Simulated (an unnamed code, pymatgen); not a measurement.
# Indexing a powder pattern

Radiation: Cu Kα (mean) X-rays, λ = 1.54184 Å. One phase. Its formula is Mg4SeS3. Its calculated density is 2.35 g/cm³.

The pattern is calculated, not measured: kinematic powder X-ray diffraction, neutral independent atoms without anomalous dispersion, Lorentz-polarisation factor of an unpolarised beam without monochromator (pymatgen; isotropic B of 0.28 Å² (Se), 0.36 Å² (S) and 0.3 Å² (Mg)). Listed are all lines between 10° and 50°.

| 2θ (°) | d (Å) | I |
| --- | --- | --- |
| 15.382 | 5.7604 | 3.4 |
| 21.762 | 4.0840 | 3.8 |
| 23.106 | 3.8493 | 7.7 |
| 23.161 | 3.8403 | 1.7 |
| 26.758 | 3.3316 | 100.0 |
| 30.966 | 2.8878 | 4.6 |
| 31.050 | 2.8802 | 2.3 |
| 31.950 | 2.8012 | 3.1 |
| 31.990 | 2.7977 | 2.1 |
| 34.750 | 2.5816 | 3.0 |
| 38.238 | 2.3537 | 2.1 |
| 39.025 | 2.3081 | 3.5 |
| 39.093 | 2.3042 | 0.5 |
| 44.362 | 2.0420 | 21.2 |
| 44.424 | 2.0393 | 41.3 |
| 45.091 | 2.0107 | 0.9 |
| 45.182 | 2.0068 | 2.2 |
| 47.225 | 1.9246 | 0.9 |
| 47.343 | 1.9201 | 0.5 |
| 49.934 | 1.8264 | 0.9 |

Find the lattice, the cell and the symmetry.

A cell with tetragonal axes accounts for every line: 1/d² = (h² + k²)/a² + l²/c². Least squares over the listed lines gives 1/a² = 0.059956 and 1/c² = 0.007534 Å⁻².

```
2θ (°)  1/d² obs  hkl  1/d² calc
15.382   0.03014  002    0.03014
21.762   0.05996  100    0.05996
23.106   0.06749  101    0.06749
23.161   0.06781  003    0.06781
26.758   0.09009  102    0.09009
30.966   0.11991  110    0.11991
31.050   0.12054  004    0.12054
31.950   0.12745  111    0.12745
31.990   0.12776  103    0.12776
34.750   0.15005  112    0.15005
38.238   0.18050  104    0.18050
39.025   0.18772  113    0.18772
39.093   0.18835  005    0.18835
44.362   0.23982  200    0.23982
44.424   0.24046  114    0.24046
45.091   0.24736  201    0.24736
45.182   0.24830  105    0.24831
47.225   0.26996  202    0.26996
47.343   0.27123  006    0.27123
49.934   0.29978  210    0.29978
```

Cell: a = 4.0840 Å, c = 11.5209 Å; volume 192.2 Å³.

In the true structure no condition holds for general hkl: the lattice is primitive. The space group sets no further condition on zones or rows. Absences alone leave P4, P-4, P4/m, P422, P4mm, P-42m, P-4m2 and P4/mmm; intensities must choose among them.

Z = ρV/(1.6605 M) = 2.35 × 192.2/(1.6605 × 272.38) = 1.00, so Z = 1.

The pattern was computed from this structure, Mg₄SeS₃, P-4m2 (no. 115):

```csv
site,atom,x,y,z
1d,Se,0,0,1/2
2f,S,1/2,1/2,0.7574
1a,S,0,0,0
2g,Mg,0,1/2,0.8788
2g,Mg,0,1/2,0.3646
```

The structure is made up (other elements in a known structure type) and was relaxed with DFT (PBE) in that symmetry; it need not be stable.

Wall times of the underlying runs (Mg4SeS3), all on 4 threads of Arm Neoverse V1, shared host:

| program | run | level | atoms | k-mesh | cutoff | wall time |
| --- | --- | --- | --- | --- | --- | --- |
| pymatgen | X-ray powder pattern | – | – | – | – | 1.3 s |
| unnamed code | cell relaxation | PBE | 8 | 6×6×3 | 420 eV | 24 s |

[Logs are printed without paths, hosts, clocks, repeated set-up lines and the standing remarks that a program may print on its own settings, such as how far it seeks lower states.]

[A formula made up here can match a known compound.]
